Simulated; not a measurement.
# Calculated records

```cif
data_in2o
_symmetry_space_group_name_H-M 'Pn-3m:1'
_symmetry_Int_Tables_number 224
_cell_length_a 5.0239
_cell_length_b 5.0239
_cell_length_c 5.0239
_cell_angle_alpha 90.000
_cell_angle_beta 90.000
_cell_angle_gamma 90.000
_cell_volume 126.80
loop_
_atom_site_label
_atom_site_type_symbol
_atom_site_symmetry_multiplicity
_atom_site_Wyckoff_symbol
_atom_site_fract_x
_atom_site_fract_y
_atom_site_fract_z
_atom_site_occupancy
O1 O 2 a 0.00000 0.00000 0.00000 1
In1 In 4 b 0.25000 0.25000 0.25000 1
_calc_subject 'In2O (model cell, started as cuprite): phonons and vibrational spectra'
_calc_method 'DFT PBEsol, scalar-relativistic, plane waves, PAW'
_calc_program 'unnamed code'
_calc_settings_of_one_run 'cutoff 420 eV, 8×8×8 k-mesh, 2×2×2 q-mesh, Methfessel-Paxton occupations, smearing width 0.2 eV'
_calc_cost '2 runs, 2.7 min in all on 8 threads of Intel Xeon Platinum 8488C (Sapphire Rapids), shared host (the runs of this entry)'
_calc_notes 'The structure was built from a prototype and need not be the compound’s stable phase. The program’s warnings: eigensolver not converged, phonon interpolation lacks quadrupole term and vibrations at or below zero. With no gap, or one that is small against the smearing, the frequencies hang on the k mesh and the smearing, most of all near Kohn anomalies. A phonon run warned that its eigensolver left some bands unconverged in a pass. The starting cell was built on a prototype and not taken from a measurement, so the phase need not exist. These are harmonic frequencies at zero temperature: anharmonic shifts, linewidths and thermal expansion are left out.'
_calc_space_group_within_0p01_a 'Pn-3m'
_calc_volume_per_atom '21.1 Å³'
_calc_electronic_character 'no gap on this mesh'
_calc_highest_optical_mode_at_the_zone_centre_no_lo_to_term '314 cm⁻¹'
_calc_lowest_optical_zone_centre_mode '-86.7 cm⁻¹'
_calc_lowest_mode_on_the_q_mesh_acoustic_modes_at_gamma_apart '-209 cm⁻¹'
_calc_highest_frequency_on_the_path_or_at_a_solved_wavevector '348 cm⁻¹'
_calc_imaginary_modes_on_the_2x2x2_q_mesh 'yes'
```

[Logs are printed without paths, hosts, clocks, repeated set-up lines and the standing remarks that a program may print on its own settings, such as how far it seeks lower states.]

[Hosts, paths, dates, database ids (printed as entryN), source tags and the programs' standing remarks are cut or masked in the printed files.]
